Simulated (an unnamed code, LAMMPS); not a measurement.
# Liquid hydrogen fluoride at 293 K (108 atoms) in motion, part 3 of 3

Aim: follow liquid hydrogen fluoride at 293 K (108 atoms) for a short time with forces from DFT, then look at structure and electrons in the last frame.

unnamed code; Kohn-Sham DFT, PBE, PAW (set soft_2), plane waves.

The cell: 54 F and 54 H. The network of bonds at the start is that of the classical potential that made the cell. The Brillouin zone is sampled at Γ only, in a cell whose shortest periodic width is 12 Å.

So far, density (g/cm³): step 5 (local order late in the run) 1.01.

**6. Single point at the last frame**

The last frame is solved again with fuller output, to read the electronic structure of a thermally displaced geometry.

Input file input.yaml:

```yaml
crystal:
  lattice:
    - [12.10814, 0.0, 0.0]
    - [0.0, 12.10814, 0.0]
    - [0.0, 0.0, 12.10814]
  atoms:
    - { symbol: F, position: [0.79867, 0.12753, 0.81323] }
    - { symbol: H, position: [0.86677, 0.16954, 0.82576] }
    - { symbol: F, position: [0.46439, 0.3845, 0.62578] }
    - { symbol: H, position: [0.40732, 0.3682, 0.67742] }
    - { symbol: F, position: [0.2933, 0.34738, 0.99015] }
    - { symbol: H, position: [0.26955, 0.3741, 0.06095] }
    - { symbol: F, position: [0.40354, 0.08016, 0.2148] }
    - { symbol: H, position: [0.32168, 0.08429, 0.20815] }
    - { symbol: F, position: [0.13026, 0.24768, 0.59046] }
    - { symbol: H, position: [0.17138, 0.18607, 0.60942] }
    - { symbol: F, position: [0.74246, 0.59273, 0.65367] }
    - { symbol: H, position: [0.81185, 0.57666, 0.61665] }
    - { symbol: F, position: [0.82141, 0.47603, 0.25053] }
    - { symbol: H, position: [0.85063, 0.54151, 0.28623] }
    - { symbol: F, position: [0.21507, 0.74616, 0.88156] }
    - { symbol: H, position: [0.20495, 0.69749, 0.94055] }
    - { symbol: F, position: [0.81971, 0.77898, 0.56848] }
    - { symbol: H, position: [0.79403, 0.85187, 0.56632] }
    - { symbol: F, position: [0.24746, 0.87146, 0.55768] }
    - { symbol: H, position: [0.32312, 0.88954, 0.56982] }
    - { symbol: F, position: [0.95864, 0.90106, 0.404] }
    - { symbol: H, position: [0.99727, 0.83433, 0.41064] }
    - { symbol: F, position: [0.87164, 0.26287, 0.36863] }
    - { symbol: H, position: [0.91962, 0.20274, 0.37839] }
    - { symbol: F, position: [0.72391, 0.33493, 0.49066] }
    - { symbol: H, position: [0.78579, 0.31023, 0.44768] }
    - { symbol: F, position: [0.12303, 0.58679, 0.0193] }
    - { symbol: H, position: [0.09588, 0.53355, 0.96424] }
    - { symbol: F, position: [0.14169, 0.55512, 0.61049] }
    - { symbol: H, position: [0.18566, 0.48951, 0.58907] }
    - { symbol: F, position: [0.63924, 0.81993, 0.39362] }
    - { symbol: H, position: [0.61421, 0.82575, 0.3176] }
    - { symbol: F, position: [0.54982, 0.89362, 0.20554] }
    - { symbol: H, position: [0.50978, 0.86159, 0.13761] }
    - { symbol: F, position: [0.85014, 0.37695, 0.95074] }
    - { symbol: H, position: [0.77742, 0.37959, 0.98624] }
    - { symbol: F, position: [0.88785, 0.01725, 0.63457] }
    - { symbol: H, position: [0.96808, 0.99274, 0.63899] }
    - { symbol: F, position: [0.68304, 0.93763, 0.63704] }
    - { symbol: H, position: [0.61958, 0.92188, 0.59549] }
    - { symbol: F, position: [0.65577, 0.44473, 0.76429] }
    - { symbol: H, position: [0.7036, 0.49292, 0.72247] }
    - { symbol: F, position: [0.18898, 0.07037, 0.17027] }
    - { symbol: H, position: [0.11688, 0.05339, 0.14702] }
    - { symbol: F, position: [0.23542, 0.39883, 0.19073] }
    - { symbol: H, position: [0.2847, 0.36743, 0.24403] }
    - { symbol: F, position: [0.42137, 0.52915, 0.08493] }
    - { symbol: H, position: [0.43681, 0.51827, 0.00625] }
    - { symbol: F, position: [0.94218, 0.48159, 0.5809] }
    - { symbol: H, position: [0.01076, 0.51687, 0.58719] }
    - { symbol: F, position: [0.48892, 0.84952, 0.58339] }
    - { symbol: H, position: [0.49223, 0.77193, 0.56184] }
    - { symbol: F, position: [0.00452, 0.19086, 0.84474] }
    - { symbol: H, position: [0.07555, 0.16466, 0.87255] }
    - { symbol: F, position: [0.20189, 0.11731, 0.88928] }
    - { symbol: H, position: [0.21441, 0.04692, 0.92836] }
    - { symbol: F, position: [0.02183, 0.00795, 0.06817] }
    - { symbol: H, position: [0.9694, 0.06383, 0.09782] }
    - { symbol: F, position: [0.08633, 0.95995, 0.67962] }
    - { symbol: H, position: [0.14709, 0.93244, 0.63288] }
    - { symbol: F, position: [0.2662, 0.09646, 0.64473] }
    - { symbol: H, position: [0.33769, 0.1293, 0.6731] }
    - { symbol: F, position: [0.60461, 0.5155, 0.40757] }
    - { symbol: H, position: [0.64529, 0.44825, 0.43615] }
    - { symbol: F, position: [0.90128, 0.17223, 0.10613] }
    - { symbol: H, position: [0.93176, 0.24426, 0.11344] }
    - { symbol: F, position: [0.44982, 0.171, 0.70758] }
    - { symbol: H, position: [0.50205, 0.18974, 0.76479] }
    - { symbol: F, position: [0.46529, 0.81849, 0.04034] }
    - { symbol: H, position: [0.52126, 0.80433, 0.98203] }
    - { symbol: F, position: [0.24803, 0.3923, 0.53067] }
    - { symbol: H, position: [0.19123, 0.33632, 0.54815] }
    - { symbol: F, position: [0.48481, 0.51164, 0.87074] }
    - { symbol: H, position: [0.55422, 0.49321, 0.83806] }
    - { symbol: F, position: [0.47563, 0.23787, 0.47227] }
    - { symbol: H, position: [0.48129, 0.28761, 0.53234] }
    - { symbol: F, position: [0.09942, 0.74245, 0.46772] }
    - { symbol: H, position: [0.12096, 0.66848, 0.43792] }
    [... 24 atom lines left out ...]
    - { symbol: F, position: [0.30394, 0.34742, 0.74866] }
    - { symbol: H, position: [0.29281, 0.35641, 0.82689] }
    - { symbol: F, position: [0.32871, 0.27975, 0.32416] }
    - { symbol: H, position: [0.38547, 0.28551, 0.37651] }
    - { symbol: F, position: [0.00743, 0.10256, 0.35703] }
    - { symbol: H, position: [0.98909, 0.02675, 0.3751] }
kpoints:
  mp_grid: { grid: [1, 1, 1] }
hamiltonian:
  xc: pbe
scf:
  occupations: { method: fermi_dirac, width: 0.025 }
output:
  forces: true
  stress: true
  populations: true
  dos:
    method: { smearing: { sigma: 0.15 } }
    de: 0.1
    projected: { site_lists: { F: [F], H: [H] } }
  eigenvalues: true
  write_density: true
  write_potential: true
  volumetric_format: npy
  elf: true
```

The run is started by

```sh
$ dft run input.yaml --threads 4 --pin off --max-ram 8192MiB --backend cpu --events-out ev --progress --plain --runs-dir out
```

Numbers of over 12 decimals in the logs are rounded to 6 here.

Output:

```text
[...]
Crystal: 108 atoms, lattice volume = 1775.139 Å³
Basis set: ecut = 420 eV, 34697 PW (Γ), exchange–correlation on 162×162×162 points (8 copies of the dense FFT grid, shifted against one another)
Bands: 324, of which v1, the nominal top of the filled ones, is band 216 counted from 1 (215 counted from 0)
Symmetry: 1 space group operations
[...]
k-points: 1
[...]
SCF iter   1: F=—  HF=-44522.529129 eV  |F-HF|=—  |Δ(HF+E_count)|=         —  Δρ=3.20e-3  dr2=1.36e-1  ethr=1.77e-3  ⟨swp⟩=7.0  Hψ=1533  notcnv=0  defer=19
[...]
SCF iter   8: F=-44522.454276 eV  HF=-44522.454276 eV  |F-HF|=2.60e-8  |Δ(HF+E_count)|=   1.80e-8  Δρ=1.95e-6  dr2=3.58e-8  ethr=2.31e-11  ⟨swp⟩=19.0  Hψ=3116  notcnv=0
SCF 1 converged in 8 iterations: F = -44522.454276 eV  dr2 = 3.58e-8
[...]
WARN: The output density's exchange-correlation potential varies sharply where the density is thin. Do not read a vacuum level from v_tot or v_xc, or from such a field of the output density. On a cell that repeats whose density bears no net charge and no dipole along the vacuum's axis use v_es (v_loc + v_h of the components); [...]
SCF converged after 8 iterations
Free energy (F): -44522.454276 eV
[...]
Internal energy: -44522.454276 eV  (E = F + TS)
E sigma→0 (E₀):  -44522.454276 eV
Fermi energy:    -2.407582 eV
[...]
--- Forces (eV/Å), atoms counted from 1 ---
  atom   1  F      0.59842261     1.13226433     0.22268831
  atom   2  H     -0.80909283    -0.84774902    -0.11488102
  atom   3  F      0.47486677     0.01621529    -0.37412834
  atom   4  H     -0.11512699     0.12162653     0.09272081
  atom   5  F     -0.07152423     0.02767814    -0.37526103
  atom   6  H      0.01601777    -0.02838397     0.23362273
  atom   7  F     -1.81700586     0.20488873    -0.07500240
  atom   8  H      1.88609155    -0.15916628    -0.01233531
  atom   9  F     -1.70769777     1.11254262    -0.36051587
  atom  10  H      1.39037428    -1.59156103     0.54780564
  atom  11  F      1.07358228    -0.37466393    -0.55944462
  atom  12  H     -0.67474897     0.04575516     0.49393362
  atom  13  F      0.81115619     0.79266805     0.54595675
  atom  14  H     -0.60389349    -0.68604771    -0.38261150
[...]
atom 107  F     -0.19033443    -0.32505099     0.15998295
  atom 108  H      0.15301745     0.26560687    -0.04214331
  max |Σ_I F_I| component: 5.69e-5 eV/Å
--- Stress (GPa, compression-positive) ---
       -1.198368       0.377679       0.272365
        0.377679      -0.632229      -0.524133
        0.272365      -0.524133      -0.734696
  P = ⅓ Tr σ = -0.8551 GPa (-8.551 kbar)
--- Band table (eV) ---
[...]
--- Löwdin populations: 108 sites ---
  site symbol       q [e]
     0      F      7.4083
     1      H      0.4990
     2      F      7.4325
[...]
107      H      0.5068
  spilling = 0.006951 (of n_electrons = 432.000000)
```

Elapsed: 19 s, on 4 threads of Arm Neoverse V2, shared host; peak memory 1.8 GiB; 73 s of CPU time.

The program notes that the exchange-correlation potential is rough where the density is thin.

Read from the output:

```
free energy                                      : -44522.4543 eV
free energy per atom                             : -412.2449 eV/atom
SCF cycles                                       : 8
pressure                                         : -0.8551 GPa
r.m.s. force component                           : 0.7023 eV/Å
longest force                                    : 2.727 eV/Å
Fermi energy                                     : -2.408 eV
gap (highest filled to lowest empty level) : 6.308 eV
spilling of the projection                       : 0.006951
```

Length of the force by element:

```csv
element,coordination,atoms,mean length of the force (eV/Å),spread,least,most
F,all,54,1.13,0.546,0.198,2.73
H,all,54,1.02,0.570,0.147,2.59
```

Löwdin charges by element (they lack the spilled electrons, 0.028 e an atom on average):

```csv
element,coordination,atoms,mean charge (e),spread,least,most
F,all,54,-0.438,0.0212,-0.488,-0.398
H,all,54,0.494,0.0117,0.467,0.514
```

Density of states as counts of states in windows of 1 eV (from the Fermi level), total and the larger projections:

```csv
from (eV),to (eV),total,F p,H s
-14,-11,0.0,0.0,0.0
-11,-10,2.4,1.8,0.5
-10,-9,21.9,16.6,3.8
-9,-8,38.1,29.8,5.3
-8,-7,36.2,29.9,3.2
-7,-6,9.4,7.9,0.8
-6,-5,37.1,36.8,0.1
-5,-4,139.0,138.0,0.3
-4,-3,39.7,39.5,0.1
-3,-2,0.3,0.3,0.0
-2,2,0.0,0.0,0.0
2,3,0.1,0.0,0.1
3,4,2.5,0.2,1.7
4,5,11.5,0.9,7.2
```

Between -26 and -14 eV lie 106 more states.

The levels nearest the highest filled one (over half full), pooled over k-points and spins:

```csv
level less the highest filled one (eV),occupation
-0.394,2
-0.363,2
-0.328,2
-0.217,2
-0.153,2
0,2
6.31,0
7.18,0
7.35,0
7.54,0
7.66,0
7.71,0
```

ELF in the ac plane at fractional y = 0.368, with atoms of F and H within 0.2 Å of it. It is the smooth field of the valence electrons, not physical close to the nuclei.

Values, 13 rows by 16 columns, each cell a mean:
```
0.01 0.03 0.02 0.40 0.75 0.70 0.20 0.00 0.02 0.25 0.40 0.13 0.69 0.71 0.74 0.16
0.17 0.48 0.19 0.04 0.31 0.21 0.01 0.01 0.01 0.00 0.01 0.01 0.22 0.61 0.40 0.03
0.31 0.78 0.30 0.15 0.76 0.68 0.17 0.01 0.00 0.06 0.29 0.25 0.03 0.04 0.02 0.01
0.04 0.09 0.02 0.27 0.76 0.70 0.36 0.31 0.15 0.09 0.44 0.29 0.04 0.00 0.00 0.00
0.01 0.01 0.02 0.07 0.17 0.10 0.67 0.72 0.68 0.08 0.04 0.02 0.01 0.00 0.07 0.11
0.02 0.01 0.22 0.65 0.72 0.23 0.33 0.63 0.38 0.03 0.12 0.47 0.40 0.04 0.09 0.20
0.01 0.01 0.21 0.66 0.74 0.28 0.01 0.04 0.02 0.01 0.40 0.80 0.67 0.12 0.01 0.03
0.00 0.00 0.02 0.12 0.11 0.06 0.04 0.02 0.01 0.01 0.14 0.45 0.29 0.06 0.10 0.03
0.01 0.00 0.00 0.01 0.14 0.35 0.16 0.01 0.00 0.01 0.01 0.01 0.01 0.03 0.08 0.02
0.30 0.07 0.16 0.44 0.60 0.25 0.08 0.01 0.00 0.00 0.00 0.01 0.06 0.07 0.19 0.47
0.77 0.30 0.33 0.79 0.73 0.22 0.01 0.00 0.00 0.06 0.08 0.01 0.02 0.02 0.37 0.77
0.64 0.17 0.07 0.33 0.43 0.11 0.01 0.00 0.07 0.49 0.63 0.25 0.01 0.01 0.12 0.60
0.05 0.01 0.02 0.37 0.79 0.63 0.17 0.00 0.13 0.70 0.81 0.38 0.42 0.48 0.37 0.06
```
Columns run along a (12.1 Å), rows up along c (12.1 Å). Atoms in or near the plane, at fractional coordinates: F at (0.46, 0.63), H at (0.41, 0.68), H at (0.27, 0.06), F at (0.85, 0.95), H at (0.78, 0.99), H at (0.28, 0.24), H at (0.94, 0.22), H at (0.09, 0.82), H at (0.29, 0.83).

Valence density in the ac plane at fractional y = 0.368, with atoms of F and H within 0.2 Å of it. It is the smooth field of the valence electrons, not physical close to the nuclei.

Values in units of 1e0 e/Å³, 13 rows by 16 columns, each cell a mean:
```
0.0 0.0 0.0 0.2 2.9 1.5 0.1 0.0 0.0 0.1 0.2 0.1 0.9 6.4 2.4 0.0
0.1 0.3 0.1 0.0 0.2 0.1 0.0 0.0 0.0 0.0 0.0 0.0 0.1 0.7 0.3 0.0
0.1 0.8 0.2 0.1 1.7 1.5 0.1 0.0 0.0 0.0 0.2 0.1 0.0 0.0 0.0 0.0
0.0 0.0 0.0 0.1 2.9 2.9 0.4 0.2 0.1 0.0 0.2 0.1 0.0 0.0 0.0 0.0
0.0 0.0 0.0 0.1 0.1 0.1 1.2 5.4 1.1 0.0 0.0 0.0 0.0 0.0 0.0 0.0
0.0 0.0 0.2 1.8 2.3 0.1 0.3 1.8 0.4 0.0 0.0 0.3 0.2 0.0 0.0 0.0
0.0 0.0 0.1 1.6 2.2 0.1 0.0 0.0 0.0 0.0 0.3 3.2 1.2 0.1 0.0 0.0
0.0 0.0 0.0 0.0 0.1 0.0 0.0 0.0 0.0 0.0 0.1 0.4 0.2 0.0 0.0 0.0
0.0 0.0 0.0 0.0 0.1 0.1 0.0 0.0 0.0 0.0 0.0 0.0 0.0 0.0 0.0 0.0
0.2 0.0 0.0 0.5 0.9 0.2 0.0 0.0 0.0 0.0 0.0 0.0 0.0 0.0 0.1 0.3
3.7 0.1 0.2 2.9 2.2 0.1 0.0 0.0 0.0 0.0 0.0 0.0 0.0 0.0 0.3 3.4
1.0 0.1 0.0 0.3 0.4 0.1 0.0 0.0 0.0 0.2 0.6 0.1 0.0 0.0 0.1 0.9
0.0 0.0 0.0 0.3 3.0 1.4 0.1 0.0 0.0 0.9 3.0 0.3 0.3 0.5 0.2 0.0
```
Columns run along a (12.1 Å), rows up along c (12.1 Å). Atoms in or near the plane, at fractional coordinates: F at (0.46, 0.63), H at (0.41, 0.68), H at (0.27, 0.06), F at (0.85, 0.95), H at (0.78, 0.99), H at (0.28, 0.24), H at (0.94, 0.22), H at (0.09, 0.82), H at (0.29, 0.83).

Mean Löwdin charges: F -0.44, H +0.49 e (they miss 0.70 % of the electrons, so they add up to more than the cell's charge). The largest share in the top eV of filled states is F p (100 % of the projected weight), and in the lowest eV of empty states H s (79 % of the projected weight).

Local excerpt of 13 atoms (numbers count through the whole input) about F79, which bears the longest force; x, y, z are measured from there.

```csv
atom,x,y,z,distance (Å),Löwdin charge (e),Fx,Fy,Fz (eV/Å)
F79,0.00,0.00,0.00,0.00,-0.46,1.50,2.23,0.47
H80,-0.53,-0.72,-0.15,0.91,0.51,-1.33,-2.19,-0.40
H36,1.68,0.56,-0.65,1.89,0.50,1.29,-0.27,-0.78
F87,-1.36,-2.33,0.06,2.69,-0.45,0.80,0.50,-1.63
F35,2.56,0.53,-1.08,2.83,-0.47,-1.47,0.10,0.78
F85,-0.27,-1.18,-2.61,2.88,-0.43,0.44,-0.75,-0.25
H88,-1.66,-2.42,0.92,3.08,0.51,-0.95,-0.49,1.60
H86,0.60,-1.64,-2.76,3.26,0.48,-0.68,0.29,0.25
H74,-1.02,1.93,-2.45,3.28,0.49,0.40,-0.23,-0.26
H48,-2.44,2.24,-0.41,3.34,0.49,0.08,0.18,0.98
F73,-1.86,2.16,-2.05,3.51,-0.46,-0.47,0.17,0.33
F47,-2.63,2.37,0.54,3.58,-0.44,0.27,-0.11,-1.19
F41,0.21,1.35,-3.34,3.61,-0.44,0.09,0.05,0.24
```

**7. Outcome**

```json
{"mean temperature, second half": "366.3 K", "temperature swing, second half": "49.31 K", "free energy per atom": "-412.2449 eV/atom", "pressure": "-0.8551 GPa", "r.m.s. force component": "0.7023 eV/Å", "gap (highest filled to lowest empty level)": "6.308 eV", "wall time of the 3 DFT runs": "33 min"}
```

In words: Over the second half of 140 fs the temperature averages 366 K, falling from about 433 to 317 K (means over the first and last quarter of that half). The mean temperature of 366 K lies well off the 293 K of the input, so the thermostat hasn't yet brought the run to equilibrium. The run spans 0.14 ps, too short for its means to be equilibrium values. The highest filled and lowest empty levels differ by 6.31 eV (at Γ alone); a semilocal functional tends to put such gaps too low. In a disordered cell it changes from sample to sample and from frame to frame.

**Limits.** The pressure of a single frame lacks the kinetic term, about 0.31 GPa here.

[Logs are printed without paths, hosts, clocks, repeated set-up lines and the standing remarks that a program may print on its own settings, such as how far it seeks lower states.]

[Hosts, paths, dates, database ids (printed as entryN), source tags and the programs' standing remarks are cut or masked in the printed files.]
